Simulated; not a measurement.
Records of electronic-structure calculations.

```json
{"subject": "Work function of Ni(110): what the settings cost and change", "lattice_ang": [[3.52, 0.0, 0.0], [0.0, 2.489, 0.0], [0.0, 0.0, 25.467]], "atoms": [["Ni", 0.0, 0.0, 0.3534], ["Ni", 0.5, 0.5, 0.4023], ["Ni", 0.0, 0.0, 0.4511], ["Ni", 0.5, 0.5, 0.5], ["Ni", 0.0, 0.0, 0.5489], ["Ni", 0.5, 0.5, 0.5977], ["Ni", 0.0, 0.0, 0.6466]], "method": "plane-wave DFT, PBE, built-in PAW", "program": "unnamed code", "settings_of_one_run": "metal Ni, face 110, setting cutoff 200 eV, starting moments 0.7 0.7 0.7 0.7 0.7 0.7 0.7 μB", "cost": "13 runs, 79 min in all on 4 threads of Arm Neoverse N1, shared host (the runs of this entry)", "notes": "The program’s warnings: cutoff below recommended, model core unresolved on the dense grid and vacuum density over bound. Against the finest mesh, 18 points along a, the coarser ones are off by +0.03 (2), -0.01 (4) and +0.00 (8) eV. The program marks the value as in doubt in “cutoff 200 eV”. The ladder’s slabs use the tabulated experimental lattice constant (two decimals; a low-temperature value for the alkali metals).", "results": {"work_function_cutoff_200_ev": "5.310 eV", "work_function_cutoff_420_ev": "4.534 eV", "work_function_cutoff_600_ev": "4.534 eV", "work_function_mesh_4x5": "4.525 eV"}}
```

[Logs are printed without paths, hosts, clocks, repeated set-up lines and the standing remarks that a program may print on its own settings, such as how far it seeks lower states.]

[Hosts, paths, dates, database ids (printed as entryN), source tags and the programs' standing remarks are cut or masked in the printed files.]

[Maps of the electrostatic potential energy from the program leave out the sawtooth potential of an applied field or a dipole correction, so their vacuum need not be flat; planar profiles and work functions include it.]
